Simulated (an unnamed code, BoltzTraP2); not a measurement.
## Rb3SCl (invented, antiperovskite type): band edges, effective masses and transport

How do electrons and holes move in Rb3SCl (invented, antiperovskite type)? Find the band edges, their curvature and the transport coefficients against doping.

Calculated with the unnamed code; DFT PBE, scalar-relativistic, plane waves, PAW.

Most raw output is cut from this account.

## 1. The structure

Symmetry: Pm-3m, No. 221, cubic system. The conventional cell has a = 6.720 Å, b = 6.720 Å, c = 6.720 Å, α = 90.00°, β = 90.00°, γ = 90.00°. Cl has 12 Rb at 4.75 Å nearest. S has 6 Rb at 3.36 Å nearest. Rb has 2 S at 3.36 Å nearest. Farther neighbours and most contacts between anions are not listed.

## 2. A first look on a coarse mesh

A cheap first run: it tells metal from semiconductor and sets the mesh and the occupations of what follows.

Input file input.yaml:

```yaml
crystal:
  lattice:
    - [6.72, 0.0, 0.0]
    - [0.0, 6.72, 0.0]
    - [0.0, 0.0, 6.72]
  atoms:
    - { symbol: Cl, position: [0.0, 0.0, 0.0] }
    - { symbol: S, position: [0.5, 0.5, 0.5] }
    - { symbol: Rb, position: [0.5, 0.5, 0.0] }
    - { symbol: Rb, position: [0.5, 0.0, 0.5] }
    - { symbol: Rb, position: [0.0, 0.5, 0.5] }
kpoints:
  mp_grid: { grid: [4, 4, 4] }
hamiltonian:
  xc: pbe
scf:
  occupations: { method: gaussian, width: 0.1 }
output:
  forces: true
  stress: true
  eigenvalues: true
```

Launch:

```bash
> dft run input.yaml --threads 4 --pin off --max-ram 9216MiB --backend cpu --events-out ev --progress --plain --runs-dir out
```

The job ended after 1.1 s (4 threads of Arm Neoverse V2, shared host; peak memory 0.55 GiB).

This step gave:

| Quantity | Value |
| --- | --- |
| free energy | -11789.3419 eV |
| pressure | -1.341 GPa |
| energy per atom | -2357.8684 eV |
| volume per atom | 60.69 Å³ |
| VBM k | 0, 0, 0 |
| CBM k | 0, 0, 0 |
| gap on the ground-state mesh | 1.396 eV |
| direct gap on the ground-state mesh | 1.396 eV |

The cell starts stretched (-1.3 GPa), and the mesh shows a gap of 1.40 eV.

## 3. Relaxing the structure

Gaps and masses hang on the geometry, which is therefore relaxed at this level first.

input.yaml, the sections that differ from step 2:

```yaml
scf:
  occupations: { method: gaussian, width: 0.02 }
output:
  forces: true
  stress: true
  eigenvalues: true
  write_density: true
  write_potential: true
  elf: true
  volumetric_format: npy
relax:
  adjacent_minimum: "off"
  f_tol: 0.005
  max_steps: 80
  cell: { stress_tol: 0.05 }
# crystal, kpoints, hamiltonian: as in step 2
```

Elapsed: 5.5 s, on 4 threads; peak memory 0.59 GiB; 21 s of CPU time.

Relaxation path:

| step | energy less that of the first step (eV) | largest force component (eV/Å) | pressure (GPa) | volume (Å³) |
| --- | --- | --- | --- | --- |
| 1 | 0.0000 | 0.0000 | -1.34 | 303.46 |
| 2 | -0.0961 | 0.0000 | -1.16 | 291.20 |
| 3 | -0.2703 | 0.0000 | -0.03 | 250.12 |
| 4* | -0.2702 | 0.0000 | -0.03 | 250.12 |

Relaxation steps marked * repeat the geometry before them on a plane-wave basis chosen anew for their cell, so energy and pressure can jump there.

Forces are held to the 48 operations that the run works with; a distortion that breaks them can't arise in this run.

| conventional cell, symmetrised | before | after | change |
| --- | --- | --- | --- |
| a (Å) | 6.720 | 6.301 | -6.2 % |
| b (Å) | 6.720 | 6.301 | -6.2 % |
| c (Å) | 6.720 | 6.301 | -6.2 % |
| volume (Å³/atom) | 60.69 | 50.02 | -17.6 % |

Final coordinates:

```cif
data_structure
_symmetry_space_group_name_H-M 'P 1'
_symmetry_Int_Tables_number 1
_cell_length_a 6.3006
_cell_length_b 6.3006
_cell_length_c 6.3006
_cell_angle_alpha 90.000
_cell_angle_beta 90.000
_cell_angle_gamma 90.000
_cell_volume 250.12
loop_
_atom_site_label
_atom_site_type_symbol
_atom_site_fract_x
_atom_site_fract_y
_atom_site_fract_z
_atom_site_occupancy
Cl1 Cl 0.00000 0.00000 0.00000 1
S2 S 0.50000 0.50000 0.50000 1
Rb3 Rb 0.50000 0.50000 0.00000 1
Rb4 Rb 0.50000 0.00000 0.50000 1
Rb5 Rb 0.00000 0.50000 0.50000 1
```

Numbers from this step:

* free energy: -11789.6121 eV
* pressure: -0.02873 GPa
* energy per atom: -2357.9224 eV
* volume per atom: 50.02 Å³
* gap on the ground-state mesh: 1.409 eV
* direct gap on the ground-state mesh: 1.409 eV

ELF in the ac plane at fractional y = 0.500, with atoms of S and Rb within 0.2 Å of it. It is the smooth field of the valence electrons, not physical close to the nuclei.

Ten even steps from '_' (0.00) to '@' (0.86), each cell a mean:
```
________..**@@@@**--%%@@%%==________
__________--%%@@@@@@@@@@**::________
__________..--**%%%%##++::__________
______________..::::....____________
==--..____::::--------::::..____::==
@@%%==..__==##%%%%%%%%%%**::__::**%%
@@@@%%::..++@@@@@@@@@@@@%%::..++@@@@
**@@@@==..++@@@@##++%%@@%%--..##@@%%
__**@@**..**@@%%::__++@@%%--::%%@@--
--%%@@++..**@@@@==::##@@%%--::%%@@**
@@@@@@--..++@@@@@@%%@@@@%%--..**@@@@
@@@@**..__++%%@@@@@@@@@@##::__--%%@@
##++::____--++++****++++==::__..--**
....__________..........__________..
____________..--++**==::..__________
__________::**@@@@@@@@%%==..________
________..++@@@@%%**@@@@%%--________
________..##@@@@--__**@@@@==________
```
Columns run along a (6.3 Å), rows up along c (6.3 Å). Atoms in or near the plane, at fractional coordinates: S at (0.50, 0.50), Rb at (0.50, 0.00), Rb at (0.00, 0.50).

Valence density in the ac plane at fractional y = 0.500, with atoms of S and Rb within 0.2 Å of it. It is the smooth field of the valence electrons, not physical close to the nuclei.

Ten even steps from '0' (0.0 e/Å³) to '9' (2.0 e/Å³), each cell a mean:
```
000000389895100000
000000148863000000
000000013321000000
000000000000000000
000000000000000000
110000011110000001
642000124432000135
994100245453100269
696101253144100388
895101244354100389
863000134542100148
321000012221000013
000000001100000000
000000000000000000
000000001110000000
000000135642000000
000000269994100000
000000388696100000
```
Columns run along a (6.3 Å), rows up along c (6.3 Å). Atoms in or near the plane, at fractional coordinates: S at (0.50, 0.50), Rb at (0.50, 0.00), Rb at (0.00, 0.50).

Electrostatic potential energy in the ac plane at fractional y = 0.500, with atoms of S and Rb within 0.2 Å of it. With pseudopotentials it is smooth inside the atoms' cores, unlike the true potential.

Ten even steps from '0' (-106 eV) to '9' (6 eV), each cell a mean:
```
999999850027999999
999999975468999999
999999998889999999
999999999999999999
999999999999999999
999999999999999999
678999998889999987
137999976668999862
016999976768999840
027999976668999850
468999987779999975
889999999999999998
999999999999999999
999999999999999999
999999999999999999
999999987678999999
999999862137999999
999999840016999999
```
Columns run along a (6.3 Å; values clipped at the 3rd and 97th percentile), rows up along c (6.3 Å). Atoms in or near the plane, at fractional coordinates: S at (0.50, 0.50), Rb at (0.50, 0.00), Rb at (0.00, 0.50).

## 4. Relaxing the structure

This relaxation starts from the cell in which the run before ended, with a plane-wave basis chosen for that cell.

input.yaml, the sections that differ from step 3:

```yaml
crystal:
  lattice:
    - [6.3005866649, 0.0, 0.0]
    - [0.0, 6.3005866649, 0.0]
    - [0.0, 0.0, 6.3005866649]
  atoms:
    - { symbol: Cl, position: [0.0, 0.0, 0.0] }
    - { symbol: S, position: [0.5, 0.5, 0.5] }
    - { symbol: Rb, position: [0.5, 0.5, 0.0] }
    - { symbol: Rb, position: [0.5, 0.0, 0.5] }
    - { symbol: Rb, position: [0.0, 0.5, 0.5] }
output:
  forces: true
  stress: true
  eigenvalues: true
# kpoints, hamiltonian, scf, relax: as in step 3
```

Wall time 2.3 s (4 threads); peak memory 0.54 GiB.

Little changed from the start: no atom moved by 0.005 Å and no cell edge by 0.1 %.

Numbers from this step:

| Item | Value |
| --- | --- |
| pressure | -0.02872 GPa |

## 5. Tighter thresholds

The runs that follow take small differences, which need a base closer to rest than an ordinary relaxation gives.

input.yaml, as its differences from that of step 4:

```diff
@@ -16,3 +16,3 @@
 scf:
-  occupations: { method: gaussian, width: 0.02 }
+  occupations: { method: fixed }
 output:
@@ -23,4 +23,4 @@
   adjacent_minimum: "off"
-  f_tol: 0.005
-  max_steps: 80
-  cell: { stress_tol: 0.05 }
+  f_tol: 0.001
+  max_steps: 60
+  cell: { stress_tol: 0.01 }
```

Wall time 4.6 s (4 threads); peak memory 0.54 GiB; 17 s of CPU time.

Little changed from the start: no atom moved by 0.005 Å and no cell edge by 0.1 %.

Numbers from this step:

```yaml
pressure: 6.28e-6 GPa
volume_per_atom: 49.89 Å³
gap_on_the_ground_state_mesh: 1.408 eV
direct_gap_on_the_ground_state_mesh: 1.408 eV
```

## 6. Band mesh and path

Transport needs the bands over the whole zone. They are solved at fixed density on 8×8×8 points, with empty bands.

Input file input.yaml:

```yaml
crystal:
  lattice:
    - [6.2948550872, 0.0, 0.0]
    - [0.0, 6.2948550872, 0.0]
    - [0.0, 0.0, 6.2948550872]
  atoms:
    - { symbol: Cl, position: [0.0, 0.0, 0.0] }
    - { symbol: S, position: [0.5, 0.5, 0.5] }
    - { symbol: Rb, position: [0.5, 0.5, 0.0] }
    - { symbol: Rb, position: [0.5, 0.0, 0.5] }
    - { symbol: Rb, position: [0.0, 0.5, 0.5] }
kpoints:
  mp_grid: { grid: [4, 4, 4] }
  band_path:
    path:
      - [[0.0, 0.0, 0.0], [0.0, 0.5, 0.0], [0.5, 0.5, 0.0], [0.0, 0.0, 0.0], [0.5, 0.5, 0.5], [0.0, 0.5, 0.0]]
      - [[0.5, 0.5, 0.5], [0.5, 0.5, 0.0]]
    npoints: 8
hamiltonian:
  xc: pbe
scf:
  occupations: { method: gaussian, width: 0.01 }
  n_extra_bands: 11
output:
  eigenvalues: true
  boltztrap: { nscf_kmesh: [8, 8, 8] }
checkpoint:
  read: start.run
  write: ck
  compress: false
  write_wavefunctions: false
  write_every: 100000
```

Wall time 5.8 s (4 threads); peak memory 0.52 GiB.

Electronic bands along the path, in eV, zero at the Fermi level of the run; v1 is the highest filled band, c1 the lowest empty one:

| point | v4 | v3 | v2 | v1 | c1 | c2 | c3 | c4 |
| --- | --- | --- | --- | --- | --- | --- | --- | --- |
| Γ | -2.65 | -0.70 | -0.70 | -0.70 | 0.70 | 2.79 | 2.79 | 3.49 |
| halfway | -2.66 | -1.15 | -0.75 | -0.75 | 1.15 | 2.79 | 3.11 | 3.62 |
| X | -2.67 | -1.51 | -0.79 | -0.79 | 2.06 | 2.14 | 3.66 | 3.81 |
| halfway | -2.67 | -1.53 | -1.19 | -0.82 | 2.34 | 2.45 | 3.61 | 3.99 |
| M | -2.67 | -1.54 | -1.54 | -0.86 | 2.89 | 3.17 | 3.17 | 3.21 |
| halfway | -2.67 | -1.18 | -1.15 | -0.79 | 1.53 | 3.04 | 3.18 | 3.80 |
| Γ | -2.65 | -0.70 | -0.70 | -0.70 | 0.70 | 2.79 | 2.79 | 3.49 |
| halfway | -2.69 | -1.21 | -1.20 | -1.20 | 1.86 | 3.30 | 3.30 | 3.70 |
| R | -2.70 | -1.65 | -1.65 | -1.65 | 3.16 | 3.46 | 3.46 | 3.46 |
| halfway | -2.68 | -1.56 | -1.24 | -1.23 | 2.56 | 2.74 | 3.75 | 3.82 |
| X | -2.67 | -1.51 | -0.79 | -0.79 | 2.06 | 2.14 | 3.66 | 3.81 |
| jump to R | -2.70 | -1.65 | -1.65 | -1.65 | 3.16 | 3.46 | 3.46 | 3.46 |
| halfway | -2.69 | -1.59 | -1.59 | -1.28 | 3.01 | 3.30 | 3.30 | 3.40 |
| M | -2.67 | -1.54 | -1.54 | -0.86 | 2.89 | 3.17 | 3.17 | 3.21 |

On this path the gap is direct, 1.41 eV, with the valence top at Γ and the conduction bottom at Γ.

## 7. Effective masses

Central differences along 13 directions give the curvature at each extremum. Two step lengths are used, which the caption names.

input.yaml, the sections that differ from step 6:

```yaml
kpoints:
  mp_grid: { grid: [4, 4, 4] }
output:
  eigenvalues: true
  eigenstates:
    kpoints:
      - [0.0, 0.0, 0.0]
      - [0.008014858, 0.0, 0.0]
      - [0.0, 0.008014858, 0.0]
      - [0.0, 0.0, 0.008014858]
      - [0.005667361, 0.005667361, 0.0]
      - [0.005667361, -0.005667361, 0.0]
      - [0.005667361, 0.0, 0.005667361]
      - [0.005667361, 0.0, -0.005667361]
      [... 98 more points cut here ...]
# crystal, hamiltonian, scf, checkpoint: as in step 6
```

The job ended after 9.9 s (4 threads; peak memory 0.69 GiB).

Numbers from this step:

| Item | Value |
| --- | --- |
| gap | 1.407 eV |
| least direct gap at the extrema | 1.407 eV |

Principal masses from central differences at 0.008 and 0.03 1/Å; none where several bands meet, where no mass tensor could be fitted or where the gap at the point is too small for a parabola. Band extrema:

| band | point | k1 | k2 | k3 | valleys in the zone | degeneracy | E - E_VBM (eV) | direct gap there (eV) | m1 (m_e) | m2 (m_e) | m3 (m_e) | DOS mass of one valley (m_e) | conductivity mass (m_e) | non-parabolicity (1/eV) |
| --- | --- | --- | --- | --- | --- | --- | --- | --- | --- | --- | --- | --- | --- | --- |
| conduction | Γ | 0 | 0 | 0 | 1 | 1 | 1.407 | 1.407 | 0.438 | 0.438 | 0.438 | 0.438 | 0.438 | - |
| valence | Γ | 0 | 0 | 0 | 1 | 3 | 0 | 1.407 | - | - | - | - | - | - |

Cartesian directions of the cell. Directional masses, by row:

| band | point | branch from the edge | offset from the edge (eV) | m along 100 (m_e) | m along 010 (m_e) | m along 001 (m_e) | m along 110 (m_e) | m along 101 (m_e) | m along 011 (m_e) | m along 111 (m_e) |
| --- | --- | --- | --- | --- | --- | --- | --- | --- | --- | --- |
| conduction | Γ | 1 | 0 | 0.438 | 0.438 | 0.438 | 0.438 | 0.438 | 0.438 | 0.438 |
| valence | Γ | 1 | 0 | 4.47 | 4.47 | 4.47 | 4.46 | 4.46 | 4.46 | 1.1 |
| valence | Γ | 2 | 0 | 4.47 | 4.47 | 4.47 | 0.8 | 0.8 | 0.8 | 1.1 |
| valence | Γ | 3 | 0 | 0.379 | 0.379 | 0.379 | 0.624 | 0.624 | 0.624 | 0.792 |

The band alignment (eV, zero at the valence-band maximum):

|  | energy (eV) |
| --- | --- |
| conduction Γ | 1.41 |
| valence Γ | 0.00 |
| valence Γ | 0.00 |
| valence Γ | 0.00 |

The refined gap is 1.407 eV, within a few meV of the value on the ground-state mesh. The valence top is threefold here, which spin–orbit coupling would split.

(Part 1 of 2 ends here.)

[Launcher and loader lines and one remark on files are left out of these logs.]

[Logs are printed without paths, hosts, clocks, repeated set-up lines and the standing remarks that a program may print on its own settings, such as how far it seeks lower states.]

[Hosts, paths, dates, database ids (printed as entryN), source tags and the programs' standing remarks are cut or masked in the printed files.]
